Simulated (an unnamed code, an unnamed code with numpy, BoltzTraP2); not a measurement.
## Li3SeF (invented, antiperovskite type): deformation potentials from strained cells

Wanted: volume and shear deformation potentials of Li3SeF (invented, antiperovskite type), with elastic constants from the same runs. The cell was relaxed beforehand at this level; its volume lies 37.6 % under that of the starting entry.

Main program and level: unnamed code; DFT PBEsol, scalar-relativistic, plane waves, PAW.

Most raw output is cut from this account.

### Step 1. The structure

It takes space group Pm-3m (No. 221, cubic). The conventional cell has a = 4.684 Å, b = 4.684 Å, c = 4.684 Å, α = 90.00°, β = 90.00°, γ = 90.00°. Nearest to F lie 12 Li at 3.31 Å. Se has 6 Li at 2.34 Å nearest. Li has 2 Se at 2.34 Å nearest. Farther neighbours and most contacts between anions are not listed.

### Step 2. Tighter thresholds

The runs that follow take small differences, which need a base closer to rest than an ordinary relaxation gives.

File input.yaml:

```yaml
crystal:
  lattice:
    - [4.6837001709, 0.0, 0.0]
    - [0.0, 4.6837001709, 0.0]
    - [0.0, 0.0, 4.6837001709]
  atoms:
    - { symbol: F, position: [0.0, 0.0, 0.0] }
    - { symbol: Se, position: [0.5, 0.5, 0.5] }
    - { symbol: Li, position: [0.5, 0.5, 0.0] }
    - { symbol: Li, position: [0.5, 0.0, 0.5] }
    - { symbol: Li, position: [0.0, 0.5, 0.5] }
kpoints:
  mp_grid: { grid: [6, 6, 6] }
hamiltonian:
  xc: pbesol
scf:
  occupations: { method: fixed }
output:
  forces: true
  stress: true
  eigenvalues: true
  write_density: true
  write_potential: true
  elf: true
  volumetric_format: npy
relax:
  adjacent_minimum: "off"
  f_tol: 0.001
  max_steps: 60
  cell: { stress_tol: 0.01 }
```

Launch:

```bash
$ dft run input.yaml --threads 4 --pin off --max-ram 9216MiB --backend cpu --events-out ev --progress --plain --runs-dir out
```

Run time: 0.7 s. Hardware: 4 threads of AMD EPYC 9R45, shared host; peak memory 0.49 GiB; 2.2 s of CPU time.

Little changed from the start: no atom moved by 0.005 Å and no cell edge by 0.1 %.

This step gave:

```yaml
free_energy: -6837.4595 eV
pressure: 0.001164 GPa
energy_per_atom: -1367.4919 eV
volume_per_atom: 20.55 Å³
vbm_k: 0, -0.5, -0.5
cbm_k: 0, 0, 0
gap_on_the_ground_state_mesh: 3.401 eV
direct_gap_on_the_ground_state_mesh: 3.527 eV
```

### Step 3. Curvature at the band edges

Central differences along 13 directions give the curvature at each extremum. Two step lengths are used, which the caption names.

input.yaml, the sections that differ from step 2:

```yaml
scf:
  occupations: { method: gaussian, width: 0.01 }
  n_extra_bands: 11
output:
  eigenvalues: true
  eigenstates:
    kpoints:
      - [0.0, 0.0, 0.0]
      - [0.005963472, 0.0, 0.0]
      - [0.0, 0.005963472, 0.0]
      - [0.0, 0.0, 0.005963472]
      - [0.004216812, 0.004216812, 0.0]
      - [0.004216812, -0.004216812, 0.0]
      - [0.004216812, 0.0, 0.004216812]
      - [0.004216812, 0.0, -0.004216812]
      [... 151 more points cut here ...]
checkpoint:
  read: start.run
  write: ck
  compress: false
  write_wavefunctions: false
  write_every: 100000
# crystal, kpoints, hamiltonian: as in step 2
# relax: removed
```

The job ended after 1.1 s (4 threads; peak memory 0.53 GiB; 3.9 s of CPU time).

Numbers from this step:

- gap: 3.401 eV
- least direct gap at the extrema: 3.527 eV

Principal masses from central differences at 0.008 and 0.03 1/Å; none where several bands meet, where no mass tensor could be fitted or where the gap at the point is too small for a parabola. Band extrema:

```csv
band,point,k1,k2,k3,valleys in the zone,degeneracy,E - E_VBM (eV),direct gap there (eV),m1 (m_e),m2 (m_e),m3 (m_e),DOS mass of one valley (m_e),conductivity mass (m_e),non-parabolicity (1/eV)
conduction,Γ,0,0,0,1,1,3.401,3.527,0.468,0.468,0.468,0.468,0.468,-
conduction,M,0,-0.5,-0.5,3,1,3.834,3.834,0.461,0.461,0.843,0.564,0.543,-
valence,M,0,-0.5,-0.5,3,2,0,3.834,-,-,-,-,-,-
```

The refined gap is 3.401 eV, within a few meV of the value on the ground-state mesh.

### Step 4. Strained cell: uniform, +0.5 %

Uniform scaling of the cell gives the volume potentials and the stiffness against it.

The cell differs from the one that the last finished run ended in (a 4.684 → 4.707 Å, b 4.684 → 4.707 Å, c 4.684 → 4.707 Å).

File input.yaml:

```yaml
crystal:
  lattice:
    - [4.7071186718, 0.0, 0.0]
    - [0.0, 4.7071186718, 0.0]
    - [0.0, 0.0, 4.7071186718]
  atoms:
    - { symbol: F, position: [0.0, 0.0, 0.0] }
    - { symbol: Se, position: [0.5, 0.5, 0.5] }
    - { symbol: Li, position: [0.5, 0.5, 0.0] }
    - { symbol: Li, position: [0.5, 0.0, 0.5] }
    - { symbol: Li, position: [0.0, 0.5, 0.5] }
kpoints:
  mp_grid: { grid: [4, 4, 4] }
hamiltonian:
  xc: pbesol
scf:
  occupations: { method: gaussian, width: 0.01 }
  n_extra_bands: 8
output:
  forces: true
  stress: true
  eigenvalues: true
  eigenstates:
    kpoints:
      - [0.0, 0.0, 0.0]
      - [0.0, 0.5, 0.5]
      - [0.5, 0.0, 0.5]
      - [0.5, 0.5, 0.0]
      - [0.0, 0.5, 0.5]
      - [0.5, 0.0, 0.5]
      - [0.5, 0.5, 0.0]
  write_potential: true
  volumetric_format: npy
```

Elapsed: 0.39 s, on 4 threads; peak memory 0.42 GiB.

A gap read on the k-mesh alone can miss the band edges.

From the run's Fermi level; bands 1 to 16 are filled. Levels at the listed points:

```csv
k1,k2,k3,band 14 (eV),band 15 (eV),band 16 (eV),band 17 (eV),band 18 (eV),band 19 (eV)
0,0,0,-1.796,-1.796,-1.796,1.68,5.267,5.267
0,0.5,0.5,-1.921,-1.68,-1.68,2.149,5.316,5.316
0.5,0,0.5,-1.921,-1.68,-1.68,2.149,5.316,5.316
0.5,0.5,0,-1.921,-1.68,-1.68,2.149,5.316,5.316
0,0.5,0.5,-1.921,-1.68,-1.68,2.149,5.316,5.316
0.5,0,0.5,-1.921,-1.68,-1.68,2.149,5.316,5.316
0.5,0.5,0,-1.921,-1.68,-1.68,2.149,5.316,5.316
```

The pressure is -0.35 GPa.

### Step 5. Strained cell: uniform, -0.5 %

The same strain reversed: the difference of the two runs gives the linear term.

The cell differs from the one that the last finished run ended in (a 4.707 → 4.660 Å, b 4.707 → 4.660 Å, c 4.707 → 4.660 Å).

input.yaml: that of step 4 with these lines changed.

```diff
@@ -2,5 +2,5 @@
   lattice:
-    - [4.7071186718, 0.0, 0.0]
-    - [0.0, 4.7071186718, 0.0]
-    - [0.0, 0.0, 4.7071186718]
+    - [4.66028167, 0.0, 0.0]
+    - [0.0, 4.66028167, 0.0]
+    - [0.0, 0.0, 4.66028167]
   atoms:
```

It took 0.38 s on 4 threads; peak memory 0.43 GiB.

From the run's Fermi level; bands 1 to 16 are filled. Levels at the listed points:

```csv
k1,k2,k3,band 14 (eV),band 15 (eV),band 16 (eV),band 17 (eV),band 18 (eV),band 19 (eV)
0,0,0,-1.856,-1.856,-1.856,1.722,5.339,5.339
0,0.5,0.5,-1.995,-1.722,-1.722,2.117,5.342,5.342
0.5,0,0.5,-1.995,-1.722,-1.722,2.117,5.342,5.342
0.5,0.5,0,-1.995,-1.722,-1.722,2.117,5.342,5.342
0,0.5,0.5,-1.995,-1.722,-1.722,2.117,5.342,5.342
0.5,0,0.5,-1.995,-1.722,-1.722,2.117,5.342,5.342
0.5,0.5,0,-1.995,-1.722,-1.722,2.117,5.342,5.342
```

The pressure is 0.38 GPa.

The run ends at a pressure of 0.38 GPa.

### Step 6. Strained cell: along z, +0.5 %

A stretch along z lowers the symmetry: it can split degenerate edges and shift valleys on the z axis against those on x and y.

The cell differs from the one that the last finished run ended in (a 4.660 → 4.684 Å, b 4.660 → 4.684 Å, c 4.660 → 4.707 Å).

input.yaml: that of step 5 with these lines changed.

```diff
@@ -2,5 +2,5 @@
   lattice:
-    - [4.66028167, 0.0, 0.0]
-    - [0.0, 4.66028167, 0.0]
-    - [0.0, 0.0, 4.66028167]
+    - [4.6837001709, 0.0, 0.0]
+    - [0.0, 4.6837001709, 0.0]
+    - [0.0, 0.0, 4.7071186718]
   atoms:
```

Run time: 0.46 s. Hardware: 4 threads; peak memory 0.46 GiB; 1.4 s of CPU time.

From the run's Fermi level; bands 1 to 16 are filled. Levels at the listed points:

```csv
k1,k2,k3,band 14 (eV),band 15 (eV),band 16 (eV),band 17 (eV),band 18 (eV),band 19 (eV)
0,0,0,-1.818,-1.818,-1.815,1.693,5.265,5.316
0,0.5,0.5,-1.945,-1.694,-1.693,2.144,5.323,5.348
0.5,0,0.5,-1.945,-1.694,-1.693,2.144,5.323,5.348
0.5,0.5,0,-1.947,-1.697,-1.697,2.127,5.302,5.302
0,0.5,0.5,-1.945,-1.694,-1.693,2.144,5.323,5.348
0.5,0,0.5,-1.945,-1.694,-1.693,2.144,5.323,5.348
0.5,0.5,0,-1.947,-1.697,-1.697,2.127,5.302,5.302
```

At this level the gap is 3.39 eV on the k-mesh of the self-consistent run, which can miss the band edges.

### Step 7. Strained cell: along z, -0.5 %

The cell differs from the one that the last finished run ended in (c 4.707 → 4.660 Å).

input.yaml: that of step 6 with these lines changed.

```diff
@@ -4,3 +4,3 @@
     - [0.0, 4.6837001709, 0.0]
-    - [0.0, 0.0, 4.7071186718]
+    - [0.0, 0.0, 4.66028167]
   atoms:
```

The job ended after 0.46 s (4 threads; peak memory 0.45 GiB; 1.4 s of CPU time).

From the run's Fermi level; bands 1 to 16 are filled. Levels at the listed points:

```csv
k1,k2,k3,band 14 (eV),band 15 (eV),band 16 (eV),band 17 (eV),band 18 (eV),band 19 (eV)
0,0,0,-1.839,-1.836,-1.836,1.707,5.288,5.34
0,0.5,0.5,-1.971,-1.71,-1.71,2.121,5.309,5.334
0.5,0,0.5,-1.971,-1.71,-1.71,2.121,5.309,5.334
0.5,0.5,0,-1.969,-1.707,-1.707,2.139,5.356,5.356
0,0.5,0.5,-1.971,-1.71,-1.71,2.121,5.309,5.334
0.5,0,0.5,-1.971,-1.71,-1.71,2.121,5.309,5.334
0.5,0.5,0,-1.969,-1.707,-1.707,2.139,5.356,5.356
```

The run ends at a pressure of 0.12 GPa.

### Step 8. Strained cell: shear along [111], +0.5 %

A shear along [111] gives the trigonal potential and C44.

The cell differs from the one that the last finished run ended in (c 4.660 → 4.684 Å, α 90.0 → 89.4°, β 90.0 → 89.4°, γ 90.0 → 89.4°).

input.yaml: that of step 7 with these lines changed.

```diff
@@ -2,5 +2,5 @@
   lattice:
-    - [4.6837001709, 0.0, 0.0]
-    - [0.0, 4.6837001709, 0.0]
-    - [0.0, 0.0, 4.66028167]
+    - [4.6837001709, 0.0234185009, 0.0234185009]
+    - [0.0234185009, 4.6837001709, 0.0234185009]
+    - [0.0234185009, 0.0234185009, 4.6837001709]
   atoms:
```

Elapsed: 0.42 s, on 4 threads; peak memory 0.44 GiB.

From the run's Fermi level; bands 1 to 16 are filled. Levels at the listed points:

```csv
k1,k2,k3,band 14 (eV),band 15 (eV),band 16 (eV),band 17 (eV),band 18 (eV),band 19 (eV)
0,0,0,-1.844,-1.822,-1.822,1.697,5.3,5.3
0,0.5,0.5,-1.961,-1.711,-1.697,2.13,5.256,5.357
0.5,0,0.5,-1.961,-1.711,-1.697,2.13,5.256,5.357
0.5,0.5,0,-1.961,-1.711,-1.697,2.13,5.256,5.357
0,0.5,0.5,-1.961,-1.711,-1.697,2.13,5.256,5.357
0.5,0,0.5,-1.961,-1.711,-1.697,2.13,5.256,5.357
0.5,0.5,0,-1.961,-1.711,-1.697,2.13,5.256,5.357
```

The run ends at a pressure of 0.00 GPa.

### Step 9. Strained cell: shear along [111], -0.5 %

The cell differs from the one that the last finished run ended in (α 89.4 → 90.6°, β 89.4 → 90.6°, γ 89.4 → 90.6°).

input.yaml: that of step 8 with these lines changed.

```diff
@@ -2,5 +2,5 @@
   lattice:
-    - [4.6837001709, 0.0234185009, 0.0234185009]
-    - [0.0234185009, 4.6837001709, 0.0234185009]
-    - [0.0234185009, 0.0234185009, 4.6837001709]
+    - [4.6837001709, -0.0234185009, -0.0234185009]
+    - [-0.0234185009, 4.6837001709, -0.0234185009]
+    - [-0.0234185009, -0.0234185009, 4.6837001709]
   atoms:
```

Wall time 0.41 s (4 threads); peak memory 0.44 GiB; 1.2 s of CPU time.

From the run's Fermi level; bands 1 to 16 are filled. Levels at the listed points:

```csv
k1,k2,k3,band 14 (eV),band 15 (eV),band 16 (eV),band 17 (eV),band 18 (eV),band 19 (eV)
0,0,0,-1.838,-1.838,-1.814,1.696,5.299,5.299
0,0.5,0.5,-1.962,-1.713,-1.696,2.129,5.295,5.3
0.5,0,0.5,-1.962,-1.713,-1.696,2.129,5.295,5.3
0.5,0.5,0,-1.962,-1.713,-1.696,2.129,5.295,5.3
0,0.5,0.5,-1.962,-1.713,-1.696,2.129,5.295,5.3
0.5,0,0.5,-1.962,-1.713,-1.696,2.129,5.295,5.3
0.5,0.5,0,-1.962,-1.713,-1.696,2.129,5.295,5.3
```

The run ends at a pressure of 0.00 GPa.

### Step 10. Deformation potentials

Levels of different cells share no zero. Differences between bands need none; single edges are taken against the potential at the nuclei and a deep semicore band.

This step: DFT PBEsol, scalar-relativistic, plane waves, PAW (unnamed code with numpy post-processing).

Numbers from this step:

```
bulk modulus                            : 24.1 GPa
conduction volume potential             : -1.774 eV, from the deepest semicore band
valence volume potential                : 1.072 eV, from the deepest semicore band
C11                                     : 63.5 GPa
C12                                     : 4.5 GPa
C44                                     : 4.2 GPa
effective acoustic potentials           : 1.77 eV, electrons, as the scattering model takes them: the volume part, with a shear part where a uniaxial potential or b and d were obtained; below cubic symmetry the r.m.s. over the strain directions that were run, each counted once
volume deformation potential of the gap : -2.846 eV, dE_gap/dlnV
pressure coefficient of the gap         : 117.9 meV/GPa
```

Central differences at +-0.005; hydro per unit volume strain; trig: xy = yz = xz; mean over a degenerate set; potential at the nuclei: smooth potential under a Gaussian of 0.2 Å, mean over atoms; neither reference gives absolute potentials. Deformation, by row:

```csv
strain,band,point,kx (Å⁻¹),ky (Å⁻¹),kz (Å⁻¹),"dE/d(strain), from the electrostatic potential at the nuclei (eV)",the same from the deepest semicore band (eV),lowest branch less the mean (eV),highest branch less the mean (eV)
hydro,conduction,Γ,0,0,0,-0.994,-1.774,-,-
hydro,conduction,M,0,-0.671,-0.671,1.498,0.718,-,-
hydro,valence,M,0,-0.671,-0.671,1.852,1.072,0,0
zz,conduction,Γ,0,0,0,-0.977,-1.681,-,-
zz,conduction,M,0,-0.671,-0.671,2.714,2.01,-,-
zz,conduction,M,-0.671,-0.671,0,-0.889,-1.593,-,-
zz,valence,M,0,-0.671,-0.671,2.056,1.352,-0.072,0.072
zz,valence,M,-0.671,-0.671,0,1.427,0.723,0,0
trig,conduction,Γ,0,0,0,0.002,0.008,-,-
trig,conduction,M,0,-0.671,-0.671,0,0.007,-,-
trig,valence,M,0,-0.671,-0.671,-0.006,0,-1.581,1.581
```

One per cent more volume, by uniform scaling, moves the gap of 3.40 eV by -28 meV.

### Step 11. Summary of results

| Quantity | Value |
| --- | --- |
| bulk modulus | 24.1 GPa |
| conduction volume potential | -1.774 eV, from the deepest semicore band |
| valence volume potential | 1.072 eV, from the deepest semicore band |
| C11 | 63.5 GPa |
| C12 | 4.5 GPa |
| C44 | 4.2 GPa |
| effective acoustic potentials | 1.77 eV, electrons, as the scattering model takes them: the volume part, with a shear part where a uniaxial potential or b and d were obtained; below cubic symmetry the r.m.s. over the strain directions that were run, each counted once |
| volume deformation potential of the gap | -2.846 eV, dE_gap/dlnV |
| pressure coefficient of the gap | 117.9 meV/GPa |

The gap changes by -2.85 eV per unit of uniform volume strain, and by 118 meV per GPa of hydrostatic pressure. Uniform shrinking of the cell opens the gap. Differences between bands need no reference. Shifts of a single edge depend on the reference, and neither one used here is absolute. Spin–orbit coupling is left out, which can shift and split bands of the heavier elements. The structure was built on a prototype and is not known to exist; its stability against other structures was not tested. A zone-centre mode is imaginary: this structure is unstable and would distort. Heavy hole masses rest on level differences of a few meV, which the changing plane-wave count disturbs at this cutoff; they can be off by a quarter.

[Launcher and loader lines and one remark on files are left out of these logs.]

[Logs are printed without paths, hosts, clocks, repeated set-up lines and the standing remarks that a program may print on its own settings, such as how far it seeks lower states.]

[Hosts, paths, dates, database ids (printed as entryN), source tags and the programs' standing remarks are cut or masked in the printed files.]
